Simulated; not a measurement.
# Zn(0001) / 5.0 Å / 3 layers Cu(111) / 5.0 Å / Zn(0001) under bias

Aim: the current through Zn(0001) / 5.0 Å / 3 layers Cu(111) / 5.0 Å / Zn(0001) against voltage, with the density solved under bias.

Main program and level: unnamed code; plane-wave DFT, PBE, PAW files; density and current solved under bias between two reservoirs (Landauer), atoms on ideal sites; PAW set soft_1.

### Step 1. The starting structure

The cell holds 23 atoms: 20 Zn and 3 Cu. Cell: a = 2.665 Å, b = 2.665 Å, c = 72.361 Å, α = 90.0°, β = 90.0°, γ = 120.0°. It derives from Zn and Cu. Regions: left lead, 10 atoms (10 Zn); right lead, 10 atoms (10 Zn); film, 3 atoms (3 Cu). Vacuum lies along c.

### Step 2. With a voltage probe of 100 meV

The density is solved on a 8×8 mesh with one point along the slab's normal, since vacuum closes the cell; the transmission takes a finer 16×16 mesh, because tunnelling weighs small parts of the zone. The current is taken at 300 K, and the energy step of 0.036 eV resolves that Fermi function; the density is filled with the wider smearing of 0.1 eV, which the coarser mesh needs. The outer part of each lead acts as a reservoir. The middle film gets a voltage probe: a level width of 0.1 eV and a Fermi level of its own, at which no net current enters it.

The input, input.yaml:

```yaml
crystal:
  lattice:
    - [2.6648, 0.0, 0.0]
    - [-1.3324, 2.307784496, 0.0]
    - [0.0, 0.0, 72.3610905258]
  atoms:
    - { symbol: Zn, position: [0.3333333333, 0.6666666667, 0.0967370717] }
    - { symbol: Zn, position: [0.6666666667, 0.3333333333, 0.130917734] }
    - { symbol: Zn, position: [0.3333333333, 0.6666666667, 0.1650983963] }
    - { symbol: Zn, position: [0.6666666667, 0.3333333333, 0.1992790586] }
    - { symbol: Zn, position: [0.3333333333, 0.6666666667, 0.2334597209] }
    - { symbol: Zn, position: [0.6666666667, 0.3333333333, 0.2676403832] }
    - { symbol: Zn, position: [0.3333333333, 0.6666666667, 0.3018210456] }
    - { symbol: Zn, position: [0.6666666667, 0.3333333333, 0.3360017079] }
    - { symbol: Zn, position: [0.3333333333, 0.6666666667, 0.3701823702] }
    - { symbol: Zn, position: [0.6666666667, 0.3333333333, 0.4043630325] }
    - { symbol: Cu, position: [0.3333333333, 0.6666666667, 0.4734609408] }
    - { symbol: Cu, position: [0.6666666667, 0.3333333333, 0.5] }
    - { symbol: Cu, position: [0.0, 0.0, 0.5265390592] }
    - { symbol: Zn, position: [0.6666666667, 0.3333333333, 0.5956369675] }
    - { symbol: Zn, position: [0.3333333333, 0.6666666667, 0.6298176298] }
    - { symbol: Zn, position: [0.6666666667, 0.3333333333, 0.6639982921] }
    - { symbol: Zn, position: [0.3333333333, 0.6666666667, 0.6981789544] }
    - { symbol: Zn, position: [0.6666666667, 0.3333333333, 0.7323596168] }
    - { symbol: Zn, position: [0.3333333333, 0.6666666667, 0.7665402791] }
    - { symbol: Zn, position: [0.6666666667, 0.3333333333, 0.8007209414] }
    - { symbol: Zn, position: [0.3333333333, 0.6666666667, 0.8349016037] }
    - { symbol: Zn, position: [0.6666666667, 0.3333333333, 0.869082266] }
    - { symbol: Zn, position: [0.3333333333, 0.6666666667, 0.9032629283] }
kpoints:
  mp_grid: { grid: [8, 8, 1] }
hamiltonian:
  xc: pbe
  pseudopotentials: { kind: paw, paw: { folder: soft_1 } }
scf:
  occupations: { method: fermi_dirac, width: 0.1 }
  max_iter: 80
output:
  current_voltage:
    leads: [[4, 6], [17, 19]]
    bias: [0.5]
    kmesh: [16, 16]
    de: 0.036
    electrode_ends: [9, 13]
    voltage_probe: { sites: [10, 12], broadening: 0.1 }
  write_potential: true
  write_density: true
  volumetric_format: npy
```

Run with:

```
dft run input.yaml --threads 4 --pin off --max-ram 15360MiB --backend cpu --events-out ev --progress --plain --runs-dir out
```

Numbers of over 12 decimals in the logs are rounded to 6 here.

Log:

```text
Engine: dft, aarch64-unknown-linux-gnu
Pseudopotentials: kind: paw
Pseudopotential: Zn, paw, valence charge 12, recommended cutoff 420 eV (normal), soft_1/Zn.paw
Pseudopotential: Cu, paw, valence charge 19, recommended cutoff 420 eV (normal), soft_1/Cu.paw
Functional definition: PBE
  parameter kappa = 0.804
  parameter beta = 0.066725
  exchange = pbe_x(kappa = kappa, mu = beta*pi^2/3)
  correlation = pbe_c(beta = beta)
Crystal: 23 atoms, lattice volume = 445.005 Å³
Basis set: ecut = 420 eV, 8851 PW (Γ)
Bands: 179, of which v1, the nominal top of the filled ones, is band 149 counted from 1 (148 counted from 0)
Symmetry: 6 space group operations
Space group: P3m1 (ITA 156), of the structure as read, at distance tolerance 7.6e-5 Å
k-points: 10 of 64 (time reversal used)
Non-local potential: Zn, projectors of the file, l = 0: 2, l = 1: 2, l = 2: 3, l = 3: 1
Non-local potential: Cu, projectors of the file, l = 0: 3, l = 1: 2, l = 2: 3, l = 3: 1
PAW form: soft (Blöchl's): semilocal exchange-correlation on the pseudo side does not see the compensation charge
PAW one-centre angular grid: Zn, 590 points (default); XC on 64 Gauss nodes
PAW one-centre angular grid: Cu, 590 points (default); XC on 64 Gauss nodes
Initial wavefunctions: pseudopotential atomic-orbital guess
Functional: x = pbe(κ = 0.804, μ = 0.219515), c = pbe(β = 0.066725)
SCF iter   1: F=—  HF=-86258.661442 eV  |F-HF|=—  |Δ(HF+E_count)|=         —  Δρ=8.18e-2  dr2=2.08e1  ethr=3.10e-3  ⟨swp⟩=8.6  Hψ=9049  notcnv=0  defer=66
preconditioner: auto → LDOS  [metal: Δε(μ)=0.074 eV  Ē_g=9.880 eV  σ=0.100 eV  W_gap=0.18  n_scr=58 (ndim 8)  ℏωp=29.1 eV  f_vac=0.208  D(μ)=7.27/eV (n_scr^D=38)  β→1.0]
SCF iter   2: F=—  HF=-86280.192880 eV  |F-HF|=—  |Δ(HF+E_count)|=    2.15e1  Δρ=1.58e-1  dr2=3.65e2  ethr=3.10e-3  ⟨swp⟩=4.0  Hψ=4509  notcnv=0  defer=119  recentre
SCF iter   3: F=—  HF=-86254.476418 eV  |F-HF|=—  |Δ(HF+E_count)|=    2.57e1  Δρ=1.29e-2  dr2=3.86e0  ethr=3.10e-3  ⟨swp⟩=3.4  Hψ=4085  notcnv=0  defer=128
SCF iter   4: F=—  HF=-86254.673991 eV  |F-HF|=—  |Δ(HF+E_count)|=   1.98e-1  Δρ=3.06e-2  dr2=1.86e1  ethr=1.30e-3  ⟨swp⟩=2.0  Hψ=2463  notcnv=0  defer=130  recentre
SCF iter   5: F=—  HF=-86254.357871 eV  |F-HF|=—  |Δ(HF+E_count)|=   3.16e-1  Δρ=5.95e-3  dr2=9.89e-1  ethr=1.30e-3  ⟨swp⟩=2.0  Hψ=2469  notcnv=0  defer=129
SCF iter   6: F=—  HF=-86254.349997 eV  |F-HF|=—  |Δ(HF+E_count)|=   7.87e-3  Δρ=3.18e-3  dr2=3.94e-2  ethr=3.33e-4  ⟨swp⟩=1.1  Hψ=2061  notcnv=0  defer=133
SCF iter   7: F=—  HF=-86254.351237 eV  |F-HF|=—  |Δ(HF+E_count)|=   1.24e-3  Δρ=1.27e-3  dr2=5.42e-2  ethr=1.33e-5  ⟨swp⟩=2.4  Hψ=3164  notcnv=0  defer=133
SCF iter   8: F=—  HF=-86254.350616 eV  |F-HF|=—  |Δ(HF+E_count)|=   6.21e-4  Δρ=2.52e-4  dr2=3.04e-4  ethr=1.33e-5  ⟨swp⟩=2.0  Hψ=1806  notcnv=0  defer=133
SCF iter   9: F=—  HF=-86254.350681 eV  |F-HF|=—  |Δ(HF+E_count)|=   6.55e-5  Δρ=2.34e-4  dr2=2.25e-4  ethr=1.02e-7  ⟨swp⟩=2.2  Hψ=3124  notcnv=0  defer=133
SCF iter  10: F=—  HF=-86254.350660 eV  |F-HF|=—  |Δ(HF+E_count)|=   2.16e-5  Δρ=8.92e-5  dr2=1.12e-4  ethr=7.57e-8  ⟨swp⟩=2.7  Hψ=2988  notcnv=0  defer=133
SCF iter  11: F=—  HF=-86254.350662 eV  |F-HF|=—  |Δ(HF+E_count)|=   2.00e-6  Δρ=2.75e-5  dr2=8.02e-6  ethr=3.78e-8  ⟨swp⟩=2.0  Hψ=1824  notcnv=0  defer=133
SCF iter  12: F=—  HF=-86254.350919 eV  |F-HF|=—  |Δ(HF+E_count)|=   2.58e-4  Δρ=1.75e-5  dr2=1.31e-6  ethr=2.70e-9  ⟨swp⟩=2.4  Hψ=2980  notcnv=0  defer=133
SCF iter  13: F=—  HF=-86254.350920 eV  |F-HF|=—  |Δ(HF+E_count)|=   1.90e-7  Δρ=3.78e-6  dr2=2.10e-7  ethr=4.43e-10  ⟨swp⟩=2.2  Hψ=3030  notcnv=0  defer=133
SCF iter  14: F=-86254.350920 eV  HF=-86254.350920 eV  |F-HF|=3.75e-8  |Δ(HF+E_count)|=   4.95e-8  Δρ=2.54e-6  dr2=4.19e-8  ethr=3.37e-11  ⟨swp⟩=13.1  Hψ=7020  notcnv=0
SCF 1 converged in 14 iterations: F = -86254.350920 eV  dr2 = 4.19e-8
  greatest PAW one-centre occupation: 1.000 electrons in one spin orbital (limit 2), on the Cu atom at site 10 (counted from 0), in its partial waves of l = 0
bias +0 V, iteration  1: dr2 5.26e-2 eV, mean Fermi level 7.7459 eV
bias +0 V, iteration  2: dr2 1.08e-3 eV, mean Fermi level 7.7409 eV
bias +0 V, iteration  3: dr2 1.20e-3 eV, mean Fermi level 7.7430 eV
bias +0 V, iteration  4: dr2 6.59e-5 eV, mean Fermi level 7.7419 eV
bias +0 V, iteration  5: dr2 5.66e-6 eV, mean Fermi level 7.7421 eV
bias +0 V, iteration  6: dr2 7.40e-6 eV, mean Fermi level 7.7419 eV
bias +0 V, iteration  7: dr2 1.11e-7 eV, mean Fermi level 7.7420 eV
bias +0 V, iteration  8: dr2 2.13e-8 eV, mean Fermi level 7.7420 eV
transmission: 150 of 1500 steps passed
transmission: 300 of 1500 steps passed
[...]
transmission: 1500 of 1500 steps passed
bias +0.5 V, iteration  1: dr2 8.02e1 eV, mean Fermi level 7.7728 eV
bias +0.5 V, iteration  2: dr2 1.42e1 eV, mean Fermi level 7.7455 eV
bias +0.5 V, iteration  3: dr2 2.25e-1 eV, mean Fermi level 7.7442 eV
bias +0.5 V, iteration  4: dr2 9.39e-4 eV, mean Fermi level 7.7420 eV
bias +0.5 V, iteration  5: dr2 1.27e-4 eV, mean Fermi level 7.7424 eV
bias +0.5 V, iteration  6: dr2 4.43e-5 eV, mean Fermi level 7.7420 eV
bias +0.5 V, iteration  7: dr2 1.08e-5 eV, mean Fermi level 7.7421 eV
bias +0.5 V, iteration  8: dr2 2.43e-6 eV, mean Fermi level 7.7421 eV
bias +0.5 V, iteration  9: dr2 4.43e-7 eV, mean Fermi level 7.7421 eV
bias +0.5 V, iteration 10: dr2 2.04e-7 eV, mean Fermi level 7.7421 eV
bias +0.5 V, iteration 11: dr2 1.05e-7 eV, mean Fermi level 7.7421 eV
bias +0.5 V, iteration 12: dr2 1.12e-8 eV, mean Fermi level 7.7421 eV
transmission: 150 of 1500 steps passed
transmission: 300 of 1500 steps passed
[...]
transmission: 1500 of 1500 steps passed
bias +0.5 V, iteration  1: dr2 1.04e-1 eV, mean Fermi level 7.7481 eV
bias +0.5 V, iteration  2: dr2 2.89e-2 eV, mean Fermi level 7.7468 eV
bias +0.5 V, iteration  3: dr2 3.88e-4 eV, mean Fermi level 7.7458 eV
bias +0.5 V, iteration  4: dr2 5.61e-5 eV, mean Fermi level 7.7459 eV
bias +0.5 V, iteration  5: dr2 6.95e-6 eV, mean Fermi level 7.7459 eV
bias +0.5 V, iteration  6: dr2 3.65e-6 eV, mean Fermi level 7.7458 eV
bias +0.5 V, iteration  7: dr2 2.48e-6 eV, mean Fermi level 7.7458 eV
bias +0.5 V, iteration  8: dr2 1.69e-7 eV, mean Fermi level 7.7458 eV
bias +0.5 V, iteration  9: dr2 2.41e-8 eV, mean Fermi level 7.7458 eV
transmission: 150 of 1500 steps passed
transmission: 300 of 1500 steps passed
[...]
transmission: 1500 of 1500 steps passed
bias +0.5 V, iteration  1: dr2 2.14e-2 eV, mean Fermi level 7.7431 eV
bias +0.5 V, iteration  2: dr2 4.41e-3 eV, mean Fermi level 7.7437 eV
bias +0.5 V, iteration  3: dr2 5.58e-5 eV, mean Fermi level 7.7440 eV
bias +0.5 V, iteration  4: dr2 1.11e-5 eV, mean Fermi level 7.7440 eV
bias +0.5 V, iteration  5: dr2 3.56e-7 eV, mean Fermi level 7.7440 eV
bias +0.5 V, iteration  6: dr2 6.99e-7 eV, mean Fermi level 7.7440 eV
bias +0.5 V, iteration  7: dr2 1.73e-7 eV, mean Fermi level 7.7440 eV
bias +0.5 V, iteration  8: dr2 2.37e-8 eV, mean Fermi level 7.7440 eV
transmission: 150 of 1500 steps passed
transmission: 300 of 1500 steps passed
[...]
transmission: 1500 of 1500 steps passed
WARN: The output density's exchange-correlation potential varies sharply where the density is thin. Do not read a vacuum level from v_tot or v_xc, or from such a field of the output density. On a cell that repeats whose density bears no net charge and no dipole along the vacuum's axis use v_es (v_loc + v_h of the components); under efield.dipole_correction with no amplitude use v_es + v_field, which holds any externa [...]
SCF converged after 14 iterations
Free energy (F): -86254.350920 eV
Harris-Foulkes:  -86254.350920 eV  (|F-HF|=3.75e-8)
Internal energy: -86254.102012 eV  (E = F + TS)
E sigma→0 (E₀):  -86254.226466 eV
Entropy (-TS):   -0.248908 eV (-10.822 meV/atom)
Fermi energy:    7.746933 eV
--- Per-component energies (eV) ---
  E_band       = -1343.301294
  E_kinetic    = 3722.859384
  E_local      = -497568.588783  (includes V_loc(G=0)·N_el)
  E_nonlocal   = 19018.621307
  E_hartree    = 242672.662995
  E_xc         = -1773.413186
  E_vxc        = -1284.807621  (∫ρ·V_xc dr)
  E_paw        = -43368.894375  (= ΣΔE_a)
  E_vpaw       = -10576.613758  (= ΣTr[D̂ρ^β])
  E_aug_tail   = -0.002307  (compensation charges beyond the density's cutoff)
  E_ewald      = 191042.652953
  E_smearing   = -0.248908  (= −TS)
  E_closure    = 0.000000  (closes the sum)
  Σ components = -86254.350920   (vs F -86254.350920, Δ=0.00e0)
--- Band table (eV; the first three rows and the last of 10) ---
  k-point 0: bands = [... 145 lower, 5.8816, 5.8816, 6.0181, 6.0181, 6.2008, 6.2478, 6.4331, 6.4331, ... 26 higher]
  k-point 1: bands = [... 145 lower, 5.6671, 5.8370, 5.8829, 6.0626, 6.1501, 6.4453, 6.6979, 6.7245, ... 26 higher]
  k-point 2: bands = [... 145 lower, 5.9226, 6.1184, 6.3427, 6.4756, 7.0681, 7.0747, 8.0843, 8.1312, ... 26 higher]
  k-point 9: bands = [... 145 lower, 8.0266, 8.0266, 9.1564, 9.1564, 9.1803, 9.1803, 9.6795, 9.6795, ... 26 higher]
--- Current–voltage curve ---
  leads      : [4, 6] from 7.00 to 29.26 and [17, 19] from 43.10 to 65.36 Å, reservoirs outside 21.17 and 51.20
  electrodes : end at 29.26 and 43.10 Å
  density    : 211 bands, filled at a thermal energy of 1.000e-1 eV; current at 300 K
  bias (V)   current (A)   every other point   every other energy   edges, levels   drop (V)   electrons moved   misfit (meV)   iterations
        +0      0.0000e0            0.0000e0             0.0000e0        0.0000e0     +0.000            0.00e0           58.0   8
      +0.5     8.8854e-7           5.2627e-7            8.8848e-7      3.2010e-12     +0.494           3.59e-3           58.1   29
  At 0 V the conductance is 1.8270e-6 S, 2.9708e13 S/m².
```

Run time: 6.8 min. Hardware: 4 threads of Arm Neoverse V2, shared host; peak memory 2.6 GiB; 24 min of CPU time.

In the SCF lines HF is the Harris–Foulkes energy and dr2 the Hartree energy of the density residual, in eV; the loop may stop once dr2 is under the threshold and the program's other checks hold. Hψ counts applications of the Hamiltonian.

Numbers from this step:

```
free energy                               : -86254.3509 eV
energy at zero smearing                   : -86254.2265 eV
Fermi energy                              : 7.747 eV
conductance at 0 V                        : 2.97e13 S/m²
conductance at 0 V per cell               : 0.02358 G₀
current at 0.5 V                          : 8.89e-7 A
voltage drop at 0.5 V                     : 0.4942 V
cell area                                 : 6.150 Å²
I/V at the lowest positive bias, per cell : 0.02294 G₀
```

Cell area 6.150 Å². Current through one cell, I against bias:

```csv
bias (V),"current through one cell, I (μA)"
0.000,0
0.500,0.889
```

Curves for up to five of the biases; the window between the two Fermi levels is ±V/2. Transmission per spin, zone mean against energy, zero at the mean Fermi level; read off at these points:

| energy (eV) | 0 V | 0.5 V |
| --- | --- | --- |
| -0.540 | - | 0.00623 |
| -0.504 | - | 0.00581 |
| -0.432 | - | 0.00489 |
| -0.396 | - | 0.00478 |
| -0.324 | - | 0.00562 |
| -0.288 | 0.00642 | 0.00664 |
| -0.216 | 0.00894 | 0.00907 |
| -0.180 | 0.00946 | 0.00939 |
| -0.144 | 0.00918 | 0.00900 |
| -0.072 | 0.00839 | 0.00832 |
| -0.036 | 0.00843 | 0.00839 |
| 0.000 | 0.00850 | 0.00839 |
| 0.036 | 0.00828 | 0.00806 |
| 0.072 | 0.00784 | 0.00762 |
| 0.144 | 0.00745 | 0.00740 |
| 0.180 | 0.00780 | 0.00787 |
| 0.216 | 0.00862 | 0.00881 |
| 0.288 | 0.0116 | 0.0119 |
| 0.324 | - | 0.0136 |
| 0.396 | - | 0.0154 |
| 0.432 | - | 0.0151 |
| 0.504 | - | 0.0142 |
| 0.540 | - | 0.0143 |

Table of open channels of the leads at 0 V, zone mean by energy, zero at the Fermi level:

| energy (eV) | channels left | channels right |
| --- | --- | --- |
| -0.288 | 0.730 | 0.730 |
| -0.252 | 0.730 | 0.730 |
| -0.216 | 0.730 | 0.730 |
| -0.180 | 0.730 | 0.730 |
| -0.144 | 0.730 | 0.730 |
| -0.108 | 0.684 | 0.684 |
| -0.072 | 0.684 | 0.684 |
| -0.036 | 0.684 | 0.684 |
| 0.000 | 0.660 | 0.660 |
| 0.036 | 0.660 | 0.660 |
| 0.072 | 0.660 | 0.660 |
| 0.108 | 0.660 | 0.660 |
| 0.144 | 0.637 | 0.637 |
| 0.180 | 0.637 | 0.637 |
| 0.216 | 0.637 | 0.637 |
| 0.252 | 0.602 | 0.602 |
| 0.288 | 0.566 | 0.566 |

Hartree potential energy less that at 0 V, planar mean, 0.5 V against z:

| z (Å) | Hartree potential energy less that at 0 V, planar mean, 0.5 V (eV) |
| --- | --- |
| 0.0 | -0.00626 |
| 2.5 | 0.110 |
| 5.0 | 0.221 |
| 7.5 | 0.249 |
| 10.0 | 0.250 |
| 12.5 | 0.249 |
| 15.0 | 0.250 |
| 17.5 | 0.249 |
| 20.0 | 0.249 |
| 22.5 | 0.249 |
| 25.0 | 0.248 |
| 27.5 | 0.249 |
| 30.0 | 0.245 |
| 32.5 | 0.0515 |
| 35.0 | -0.00957 |
| 37.5 | -0.0117 |
| 40.0 | -0.0515 |
| 42.5 | -0.244 |
| 45.0 | -0.247 |
| 47.5 | -0.246 |
| 50.0 | -0.246 |
| 52.5 | -0.243 |
| 55.0 | -0.244 |
| 57.5 | -0.248 |
| 60.0 | -0.249 |
| 62.5 | -0.248 |
| 65.0 | -0.244 |
| 67.5 | -0.220 |
| 70.0 | -0.116 |

The biased cycles converged, and the potential of a lead differs from one period to the next by at most 58 meV, more than the few hundredths of an eV wanted.

By hand: at 0.5 V the transmission averages 0.00832 per spin between −V/2 and V/2, so I ≈ G0 T V = 7.748×10⁻⁵ S × 0.00832 × 0.5 V = 3.2e-7 A, against 8.9e-7 A from the program's sum. The listed transmission is the coherent part alone; the rest of the current passes by way of the voltage probe.

[end of part 1 of 2]

[Logs are printed without paths, hosts, clocks, repeated set-up lines and the standing remarks that a program may print on its own settings, such as how far it seeks lower states.]

[Hosts, paths, dates, database ids (printed as entryN), source tags and the programs' standing remarks are cut or masked in the printed files.]
